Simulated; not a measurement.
# One crystal, many levels of theory: YAs (honeycomb monolayer)

Which level of theory is worth its cost for the gap of YAs (honeycomb monolayer)?

Main program and level: unnamed code; density functionals, hybrids and G0W0, plane waves, PAW.

In doubt: masses and optical values from hybrid runs of this build are listed as unsure (step 7), which bears on the screening that GW takes from such a start.

## Step 1: Set-up

The cell holds 2 atoms: 1 Y and 1 As. Its edges and angles: a = 4.699 Å, b = 4.699 Å, c = 23.200 Å, α = 90.0°, β = 90.0°, γ = 120.0°. Vacuum lies along c.

The structure was relaxed with PBE. The runs that relaxed it are not among those shown. The default PAW set here is soft_2. Its files were made with PBE. The Coulomb interaction is cut off across the vacuum.

## Step 2: PBE on the 6×6×1 mesh

The cheap functional maps the bands first; the places of the edges decide which points the dearer methods must see.

This step: DFT, PBE, plane waves, PAW.

Input file input.yaml:

```yaml
crystal:
  lattice:
    - [4.6985374882, 0.0, 0.0]
    - [-2.3492687441, 4.0690528254, 0.0]
    - [0.0, 0.0, 23.2]
  atoms:
    - { symbol: "Y", position: [0.3333333333, 0.6666666667, 0.4999703186] }
    - { symbol: As, position: [0.6666666667, 0.3333333333, 0.5000296814] }
  periodic: [true, true, false]
kpoints:
  mp_grid: { grid: [6, 6, 1] }
  band_path:
    path:
      - [0, 0, 0]
      - [0.5, 0, 0]
      - [0.3333333333333, 0.3333333333333, 0]
      - [0, 0, 0]
    npoints: 10
hamiltonian:
  xc: pbe
scf:
  occupations: { method: fermi_dirac, width: 0.02 }
  n_extra_bands: 4
output:
  eigenvalues: true
  write_density: true
  write_potential: true
  elf: true
  volumetric_format: npy
```

On the command line:

```bash
dft run input.yaml --threads 8 --pin off --max-ram 13824MiB --backend cpu --events-out ev --progress --plain --runs-dir out
```

Numbers of over 12 decimals in the logs are rounded to 6 here.

What it wrote:

```text
scf.n_extra_bands = 4 over 13 filled bands (N_el = 26.0): the run solves 17 bands
Engine: dft, aarch64-unknown-linux-gnu
Pseudopotentials: kind: paw
Pseudopotential: Y, paw, valence charge 11, recommended cutoff 420 eV (normal), Y.paw
Pseudopotential: As, paw, valence charge 15, recommended cutoff 420 eV (normal), As.paw
Functional definition: PBE
  parameter kappa = 0.804
  parameter beta = 0.066725
  exchange = pbe_x(kappa = kappa, mu = beta*pi^2/3)
  correlation = pbe_c(beta = beta)
Crystal: 2 atoms, lattice volume = 443.551 Å³
Basis set: ecut = 420 eV, 8675 PW (Γ)
Bands: 17, of which v1, the nominal top of the filled ones, is band 13 counted from 1 (12 counted from 0)
Symmetry: 6 space group operations
Space group: P3m1 (ITA 156), of the structure as read, at distance tolerance 7.6e-5 Å
k-points: 7 of 36 (time reversal used)
Non-local potential: Y, projectors of the file, l = 0: 3, l = 1: 2, l = 2: 2, l = 3: 1
Non-local potential: As, projectors of the file, l = 0: 2, l = 1: 2, l = 2: 3, l = 3: 1
PAW form: soft (Blöchl's): semilocal exchange-correlation on the pseudo side does not see the compensation charge
PAW one-centre angular grid: Y, 590 points (default); XC on 64 Gauss nodes
PAW one-centre angular grid: As, 590 points (default); XC on 64 Gauss nodes
Initial density: superposition of atomic densities (neutral atoms: chi_scale 0, normalization atom), corrected by the library's trained network
Initial wavefunctions: pseudopotential atomic-orbital guess
Functional: x = pbe(κ = 0.804, μ = 0.219515), c = pbe(β = 0.066725)
SCF iter   1: F=—  HF=-8705.569425 eV  |F-HF|=—  |Δ(HF+E_count)|=         —  Δρ=1.04e-3  dr2=5.49e-3  ethr=1.77e-3  ⟨swp⟩=9.4  Hψ=765  notcnv=0
preconditioner: auto → Resta (q_TF=auto, 1.700 Å⁻¹)  ε∞=1.8  [insulator: Δε(μ)=1.658 eV  Ē_g=5.555 eV  σ=0.020 eV  W_gap=1.00  n_scr=42 (ndim 8)  ℏωp=5.0 eV  f_vac=0.786  D(μ)=0.00/eV (n_scr^D=0)  ε∞_Penn≈1.8  vacuum switching on, ρ_ref=2.2e-3 e/Å³]
SCF iter   2: F=—  HF=-8705.568214 eV  |F-HF|=—  |Δ(HF+E_count)|=   1.21e-3  Δρ=4.61e-4  dr2=1.00e-3  ethr=2.11e-5  ⟨swp⟩=3.6  Hψ=332  notcnv=0
SCF iter   3: F=—  HF=-8705.568729 eV  |F-HF|=—  |Δ(HF+E_count)|=   5.15e-4  Δρ=1.03e-4  dr2=8.75e-5  ethr=3.86e-6  ⟨swp⟩=2.7  Hψ=211  notcnv=0
SCF iter   4: F=—  HF=-8705.568792 eV  |F-HF|=—  |Δ(HF+E_count)|=   6.31e-5  Δρ=3.93e-5  dr2=1.15e-5  ethr=3.36e-7  ⟨swp⟩=3.0  Hψ=235  notcnv=0
SCF iter   5: F=—  HF=-8705.568799 eV  |F-HF|=—  |Δ(HF+E_count)|=   7.44e-6  Δρ=1.09e-5  dr2=1.55e-6  ethr=4.44e-8  ⟨swp⟩=3.3  Hψ=239  notcnv=0
SCF iter   6: F=—  HF=-8705.568800 eV  |F-HF|=—  |Δ(HF+E_count)|=   9.15e-7  Δρ=4.30e-6  dr2=4.48e-7  ethr=5.96e-9  ⟨swp⟩=2.6  Hψ=171  notcnv=0
SCF iter   7: F=-8705.568800 eV  HF=-8705.568800 eV  |F-HF|=4.75e-8  |Δ(HF+E_count)|=   4.93e-8  Δρ=1.86e-6  dr2=1.27e-8  ethr=3.85e-10  ⟨swp⟩=3.7  Hψ=480  notcnv=0
SCF 1 converged in 7 iterations: F = -8705.568800 eV  dr2 = 1.27e-8
[...]
NSCF: frozen V_eff on 31 k-points
WARN: The output density's exchange-correlation potential varies sharply where the density is thin. Do not read a vacuum level from v_tot or v_xc, or from such a field of the output density. On a cell that repeats whose density bears no net charge and no dipole along the vacuum's axis use v_es (v_loc + v_h of the components); under efield.dipole_correction with no amplitude use v_es + v_field, which holds any externa [...]
SCF converged after 7 iterations
Free energy (F): -8705.568800 eV
Harris-Foulkes:  -8705.568800 eV  (|F-HF|=4.75e-8)
Internal energy: -8705.568800 eV  (E = F + TS)
E sigma→0 (E₀):  -8705.568800 eV
Fermi energy:    -3.652025 eV
--- Per-component energies (eV) ---
  E_band       = -689.357217
  E_kinetic    = 407.424226
  E_local      = -19308.703434  (includes V_loc(G=0)·N_el)
  E_nonlocal   = -621.027904
  E_hartree    = 9465.701450
  E_xc         = -251.986398
  E_vxc        = -277.428307  (∫ρ·V_xc dr)
  E_paw        = -4660.451055  (= ΣΔE_a)
  E_vpaw       = 178.969773  (= ΣTr[D̂ρ^β])
  E_aug_tail   = 0.000011  (compensation charges beyond the density's cutoff)
  E_ewald      = 6263.474304
  E_smearing   = -0.000000  (= −TS)
  E_closure    = -0.000000  (closes the sum)
  Σ components = -8705.568800   (vs F -8705.568800, Δ=0.00e0)
--- Band table (eV; the first three rows and the last of 7) ---
  k-point 0: bands = [... 9 lower, -13.3483, -5.5262, -5.5262, -4.7338, -2.8293, -1.5116, -1.5116, -0.5923]
  k-point 1: bands = [... 9 lower, -13.2329, -5.7459, -5.3216, -4.7760, -2.6273, -1.5913 (-1.5913°), -1.3788, -0.1530]
  k-point 2: bands = [... 9 lower, -12.9948, -5.9988, -4.8465, -4.8229, -2.2534, -1.7394, -1.1703, -1.1537]
  k-point 6: bands = [... 9 lower, -12.8096, -5.7139, -4.8648, -4.8379, -2.4703, -2.4082, -1.9626, -0.2699]
  ° read free of the cell's end (the report's vacuum.weakly_bound_levels)
```

Run time: 2.3 s. Hardware: 8 threads of Arm Neoverse V1, shared host; peak memory 0.74 GiB.

Numbers from this step:

```yaml
filled_bands: 13
gap: 1.668 eV
valence_top_at: M
conduction_bottom_at: Γ
least_direct_gap: 1.905 eV
cell_height: 23.2 Å
thickness_between_outer_atoms: 0.001377 Å
ionisation_potential_top_face: 4.499 eV
electron_affinity_top_face: 2.832 eV
```

The gap is indirect, with the least direct gap 0.24 eV higher.

## Step 3: PBE+SOC on the 6×6×1 mesh

The many-body steps leave out spin-orbit coupling, so its effect is taken from a two-component run, with twice the bands.

This step: DFT, PBE with spin-orbit coupling, plane waves, PAW.

Edit input.yaml of step 2 so:

```diff
@@ -21,4 +21,7 @@
 scf:
-  occupations: { method: fermi_dirac, width: 0.02 }
-  n_extra_bands: 4
+  occupations: { method: fixed }
+  n_extra_bands: 8
+magnetization:
+  noncollinear: true
+  spin_orbit: true
 output:
```

What it wrote:

```text
[...]
non-collinear run that drives no moment, with spin-orbit: no starting moment large enough to seed its density (crystal.atoms[].spin), no starting occupations that ask for one, no magnetisation constraint and no magnetic field, so the semilocal B_xc is pinned to zero
Crystal: 2 atoms, lattice volume = 443.551 Å³
Basis set: ecut = 420 eV, 8675 PW (Γ)
Bands: 34, of which v1, the nominal top of the filled ones, is band 26 counted from 1 (25 counted from 0)
Symmetry: 6 space group operations + 6 with time reversal
[...]
k-points: 7 of 36 (time reversal used)
Projection manifold: j_resolved (fully-relativistic pseudo-atomic orbitals)
[...]
SCF converged after 9 iterations
Magnetization: |M| = 0.0000 μB,  M = (+0.0000, +0.0000, +0.0000) μB
Absolute magnetization: 0.0000 μB (∫|m|)
  site 0: m = (+0.0000, +0.0000, +0.0000) μB, |m| = 0.0000 μB  (R = 1.12 Å)
  site 1: m = (+0.0000, +0.0000, +0.0000) μB, |m| = 0.0000 μB  (R = 1.12 Å)
Free energy (F): -8706.421791 eV
[...]
Internal energy: -8706.421791 eV  (E = F + TS)
E sigma→0 (E₀):  -8706.421791 eV
Fermi energy:    -4.492361 eV
[...]
--- Band table (eV; the first three rows and the last of 7) ---
  k-point 0: bands = [... 22 lower, -5.4713, -5.4713, -4.7308, -4.7308, -2.8296, -2.8296, -1.5311 (-1.5310°), -1.5311 (-1.5310°), ... 4 higher]
  k-point 1: bands = [... 22 lower, -5.3209, -5.3209, -4.7718, -4.7718, -2.6279, -2.6278, -1.5917 (-1.5917°), -1.5917 (-1.5916°), ... 4 higher]
  k-point 2: bands = [... 22 lower, -4.8855, -4.8854, -4.7846, -4.7846, -2.2546, -2.2546, -1.7378, -1.7378, ... 4 higher]
  k-point 6: bands = [... 22 lower, -4.9444, -4.8533, -4.8366, -4.7751, -2.5070, -2.4331, -2.4228, -2.3951, ... 4 higher]
  ° read free of the cell's end (the report's vacuum.weakly_bound_levels)
```

Elapsed: 14 s, on 8 threads; peak memory 1.9 GiB; 1.9 min of CPU time.

Numbers from this step:

- filled bands: 26
- gap: 1.663 eV
- valence top at: M
- conduction bottom at: Γ
- least direct gap: 1.901 eV
- cell height: 23.2 Å
- thickness between outer atoms: 0.001377 Å
- ionisation potential (top face): 4.495 eV
- electron affinity (top face): 2.832 eV

The gap is that of PBE.

## Step 4: HSE06 on the 3×3×1 mesh

HSE06 mixes in a quarter of exact exchange at short range. Exchange couples all pairs of k points, which makes a full band path dear, so levels are read on the mesh and at chosen points.

This step: DFT, HSE06, plane waves, PAW.

Input file input.yaml:

```yaml
crystal:
  lattice:
    - [4.6985374882, 0.0, 0.0]
    - [-2.3492687441, 4.0690528254, 0.0]
    - [0.0, 0.0, 23.2]
  atoms:
    - { symbol: "Y", position: [0.3333333333, 0.6666666667, 0.4999703186] }
    - { symbol: As, position: [0.6666666667, 0.3333333333, 0.5000296814] }
  periodic: [true, true, false]
kpoints:
  mp_grid: { grid: [3, 3, 1] }
  band_path:
    path: [[0.0, 0.0, 0.0], [0.5, 0.0, 0.0], [0.3333333333, 0.3333333333, 0.0]]
    npoints: 1
hamiltonian:
  xc: hse06
scf:
  occupations: { method: fixed }
  n_extra_bands: 4
  convergence: { dr2_threshold: 1.0e-10 }
output:
  eigenvalues: true
```

What it wrote:

```text
[...]
davidson cushion auto → on  (no smearing: the cushion is to keep the highest requested band from converging to the state above it; pin scf.eigensolver.cushion to override)
Crystal: 2 atoms, lattice volume = 443.551 Å³
Basis set: ecut = 420 eV, 8675 PW (Γ)
Bands: 17, of which v1, the nominal top of the filled ones, is band 13 counted from 1 (12 counted from 0)
[... 1 set-up line as in the run before ...]
[...]
k-points: 3 of 9 (time reversal used)
[...]
Internal energy: -8709.425487 eV  (E = F + TS)
E sigma→0 (E₀):  -8709.425487 eV
Fermi energy:    -5.197813 eV
[...]
--- Band table (eV) ---
  k-point 0: bands = [... 9 lower, -14.7114, -6.1357, -6.1357, -5.1978, -2.5203, -0.9812, -0.9812, -0.2961]
  k-point 1: bands = [... 9 lower, -14.3027, -6.6443, -5.3718, -5.2775, -1.8286, -1.2579, -0.8350, -0.8157]
  k-point 2: bands = [... 9 lower, -14.0893, -6.3242, -5.4640, -5.2592, -2.2201, -2.0621, -1.4547, 0.2689]
  the weakly bound empty levels are not read free of the cell's end (exact_exchange)
[key lines of the parts left out:]
Free energy (F): -8709.425487 eV
```

Run time: 15 s. Hardware: 8 threads; peak memory 1.1 GiB.

Numbers from this step:

- gap: 2.512 eV
- valence top at: M
- conduction bottom at: Γ
- least direct gap: 2.678 eV
- ionisation potential (top face): 5.035 eV
- electron affinity (top face): 2.523 eV

The gap stands +0.84 eV against PBE.

## Step 5: PBE0 on the 3×3×1 mesh

PBE0 keeps its quarter of exact exchange at all distances, which suits crystals with ε∞ near 4 best.

This step: DFT, PBE0, plane waves, PAW.

Edit input.yaml of step 4 so:

```diff
@@ -15,3 +15,3 @@
 hamiltonian:
-  xc: hse06
+  xc: pbe0
 scf:
@@ -19,3 +19,2 @@
   n_extra_bands: 4
-  convergence: { dr2_threshold: 1.0e-10 }
 output:
```

What it wrote:

```text
[...]
Crystal: 2 atoms, lattice volume = 443.551 Å³
Basis set: ecut = 420 eV, 8675 PW (Γ)
Bands: 17, of which v1, the nominal top of the filled ones, is band 13 counted from 1 (12 counted from 0)
[... 1 set-up line as in the run before ...]
[...]
k-points: 3 of 9 (time reversal used)
[...]
SCF iter   1: F=—  HF=-8705.592608 eV  |F-HF|=—  |Δ(HF+E_count)|=         —  Δρ=1.07e-3  dr2=7.02e-3  ethr=1.77e-3  ⟨swp⟩=9.3  Hψ=229  notcnv=0
[...]
Internal energy: -8709.143420 eV  (E = F + TS)
E sigma→0 (E₀):  -8709.143420 eV
Fermi energy:    -5.578564 eV
[...]
--- Band table (eV) ---
  k-point 0: bands = [... 9 lower, -15.1409, -6.5324, -6.5324, -5.5786, -2.1804, -0.6105, -0.6105, -0.0901]
  k-point 1: bands = [... 9 lower, -14.7285, -7.0464, -5.7437, -5.6580, -1.4651, -0.8909, -0.4818, -0.4675]
  k-point 2: bands = [... 9 lower, -14.5130, -6.7011, -5.8486, -5.6371, -1.8845, -1.7166, -1.0781, 0.6364]
  the weakly bound empty levels are not read free of the cell's end (exact_exchange)
[key lines of the parts left out:]
Free energy (F): -8709.143420 eV
```

Wall time 15 s (8 threads); peak memory 1.1 GiB.

Numbers from this step:

```yaml
gap: 3.196 eV
valence_top_at: M
conduction_bottom_at: Γ
least_direct_gap: 3.398 eV
ionisation_potential_top_face: 5.378 eV
electron_affinity_top_face: 2.183 eV
```

The gap stands +1.53 eV against PBE.

## Step 6: G0W0@PBE, 6×6×1 mesh, 589 empty bands, screening to 70 eV

G0W0 replaces the xc potential by the self-energy, built once from these orbitals. Only a window of levels is corrected, while the sums run over the empty bands that the input names.

This step: G0W0 on PBE, plane waves, PAW.

Input file input.yaml:

```yaml
crystal:
  lattice:
    - [4.6985374882, 0.0, 0.0]
    - [-2.3492687441, 4.0690528254, 0.0]
    - [0.0, 0.0, 23.2]
  atoms:
    - { symbol: "Y", position: [0.3333333333, 0.6666666667, 0.4999703186] }
    - { symbol: As, position: [0.6666666667, 0.3333333333, 0.5000296814] }
  periodic: [true, true, false]
kpoints:
  mp_grid: { grid: [6, 6, 1] }
hamiltonian:
  xc: pbe
scf:
  occupations: { method: fixed }
  convergence: { dr2_threshold: 1.0e-10 }
gw:
  n_empty_bands: 589
  ecut_chi: 70.0
  qp_bands: [v2, c2]
  qp_kpoints: band_edges
  screening: { model: contour_deformation }
```

What it wrote:

```text
[...]
Crystal: 2 atoms, lattice volume = 443.551 Å³
Basis set: ecut = 420 eV, 8675 PW (Γ)
Bands: 17, of which v1, the nominal top of the filled ones, is band 13 counted from 1 (12 counted from 0)
[... 1 set-up line as in the run before ...]
[...]
k-points: 7 of 36 (time reversal used)
[...]
1    15     -1.5915    -7.7497    -4.6958   -13.3863  0.6884    -0.5971    -0.6506  root
[...]
6    12     -4.8650   -14.4041     1.4966   -11.9139  0.7280    -5.8985    -5.8585  root
     6    13     -4.8380   -13.1911     0.9907   -11.3155  0.7137    -5.7543    -5.7229  root
     6    14     -2.4705    -8.8915    -3.4292   -13.2421  0.7325    -1.5213    -1.5490  root
     6    15     -2.4084    -6.6429    -3.7723   -11.2555  0.7260    -1.5402    -1.5680  root
[key lines of the parts left out:]
SCF converged after 9 iterations
Free energy (F): -8705.568800 eV
Fermi energy:    -4.496954 eV
```

Wall time 4.4 min (8 threads); peak memory 10 GiB; 34 min of CPU time.

This step gave:

```
bands summed                                 : 602
plane waves in the screening matrix          : 589
G0W0 gap on the mesh                         : 3.045 eV
k of the valence top                         : 0, -0.5, 0
k of the conduction bottom                   : 0, 0, 0
starting gap on the mesh                     : 1.668 eV
least direct G0W0 gap on the computed points : 3.531 eV
```

The gap on the mesh goes from 1.67 eV to 3.05 eV, a correction of +1.38 eV. Between the two edge states, bare exchange in place of the xc potential would open the gap by 5.94 eV, and correlation takes back 4.57 eV.

## Step 7: G0W0@HSE06, 6×6×1 mesh, 274 empty bands, screening to 42 eV

The same correction from a different start measures what one shot leaves open. Bands and cutoff are not those of the step before, so part of the change comes from them.

This step: G0W0 on HSE06, plane waves, PAW.

Edit input.yaml of step 6 so:

```diff
@@ -12,9 +12,8 @@
 hamiltonian:
-  xc: pbe
+  xc: hse06
 scf:
   occupations: { method: fixed }
-  convergence: { dr2_threshold: 1.0e-10 }
 gw:
-  n_empty_bands: 589
-  ecut_chi: 70.0
+  n_empty_bands: 274
+  ecut_chi: 42.0
   qp_bands: [v2, c2]
```

What it wrote:

```text
[...]
Crystal: 2 atoms, lattice volume = 443.551 Å³
Basis set: ecut = 420 eV, 8675 PW (Γ)
Bands: 17, of which v1, the nominal top of the filled ones, is band 13 counted from 1 (12 counted from 0)
[... 1 set-up line as in the run before ...]
[...]
k-points: 7 of 36 (time reversal used)
[...]
SCF iter   1: F=—  HF=-8705.567696 eV  |F-HF|=—  |Δ(HF+E_count)|=         —  Δρ=1.09e-3  dr2=7.57e-3  ethr=1.77e-3  ⟨swp⟩=11.4  Hψ=559  notcnv=1
[...]
1    14     -2.2893    -3.6446    -2.9213    -7.1049  0.7958    -1.7429    -1.7503  root
     1    15     -1.0870    -7.3937    -4.0219   -12.3116  0.7418    -0.1623    -0.1910  root
[...]
6    12     -5.4661   -14.6657     1.4725   -12.6628  0.7722    -6.0029    -5.9965  root
     6    13     -5.2556   -13.1773     0.9886   -11.6145  0.7637    -5.8376    -5.8298  root
     6    14     -2.2243    -8.3855    -2.9906   -12.3944  0.7790    -1.1836    -1.2061  root
     6    15     -2.0700    -6.1584    -3.2294   -10.2054  0.7759    -1.2358    -1.2525  root
[key lines of the parts left out:]
Free energy (F): -8709.405310 eV
Fermi energy:    -5.038080 eV
```

Elapsed: 4.1 min, on 8 threads; peak memory 2.9 GiB; 30 min of CPU time.

This step gave:

```
bands summed                                 : 287
plane waves in the screening matrix          : 295
G0W0 gap on the mesh                         : 3.334 eV
k of the valence top                         : 0, -0.5, 0
k of the conduction bottom                   : 0, 0, 0
starting gap on the mesh                     : 2.513 eV
least direct G0W0 gap on the computed points : 3.876 eV
```

Against the run with 6×6×1 mesh, 589 empty bands, screening to 70 eV on PBE, the gap moves by +0.29 eV, while the start moved by +0.85 eV.

## Step 8: Gap and cost by level

Times are wall times on 8 threads of Arm Neoverse V1, shared host, good to a factor of about two. G0W0 rows are gaps on the mesh, lowered by the amount that the mesh misses the start's edges, a rough step that assumes the same correction there, and left as they are where G0W0 moved an edge. Each GW time includes its own self-consistent start, and the row with a band path holds that path's cost.

```
     level   mesh  empty bands, cutoff  gap (eV)  least direct gap (eV)     time
       PBE  6×6×1                    -      1.67                   1.90    2.3 s
   PBE+SOC  6×6×1                    -      1.66                   1.90     14 s
     HSE06  3×3×1                    -      2.51                   2.68     15 s
      PBE0  3×3×1                    -      3.20                   3.40     15 s
  G0W0@PBE  6×6×1           589, 70 eV      3.05                      -  4.4 min
G0W0@HSE06  6×6×1           274, 42 eV      3.33                      -  4.1 min
```

## Step 9: What came out

```
PBE              : 1.67 eV
PBE+SOC          : 1.66 eV
HSE06            : 2.51 eV
PBE0             : 3.20 eV
G0W0@PBE         : 3.05 eV (602 bands)
G0W0@HSE06       : 3.33 eV (287 bands)
how G0W0 is read : gap on the mesh, lowered by the amount that the mesh misses the start's edges, a rough step that assumes the same correction there
known limits     : not at the basis limit; coarse mesh for a sheet; no spin-orbit coupling
```

**Reading.** The lowest rung within 0.25 eV of G0W0@PBE is PBE0 (3.20 eV), though that yardstick moves with the start of G0W0. Of the functionals, PBE0 lies nearest G0W0@PBE (+0.15 eV), at 0.057 times its time. The G0W0 values span 0.29 eV over their starting points, which themselves span 0.85 eV; the highest and lowest are at different counts of bands, so the spread is not like for like. PBE0 lies 0.68 eV above HSE06, from the long-range exchange that HSE06 screens away. Spin-orbit coupling changes the PBE gap by −0.005 eV; only rows marked SOC hold it. The G0W0 rows differ in bands and cutoff, so their differences hold a basis part of either sign. Bands and cutoff are finite, so the gap is not at the basis limit. The miss can reach some tenths of an eV and take either sign; the mesh is an error of its own. The mesh in the plane is coarse for a sheet; gap and any exciton binding can still move on denser ones.

[Paths, hosts, dates, memory and timing lines, banners, echoed tables and standing remarks are left out of the program output.]

[Logs are printed without paths, hosts, clocks, repeated set-up lines and the standing remarks that a program may print on its own settings, such as how far it seeks lower states.]

[Runs of the session that timed out or met a known fault of the program may be left out.]

[Cells called generated may have been cut or substituted from an entry of the Crystallography Open Database or the Materials Project.]

[Hosts, paths, dates, database ids (printed as entryN), source tags and the programs' standing remarks are cut or masked in the printed files.]
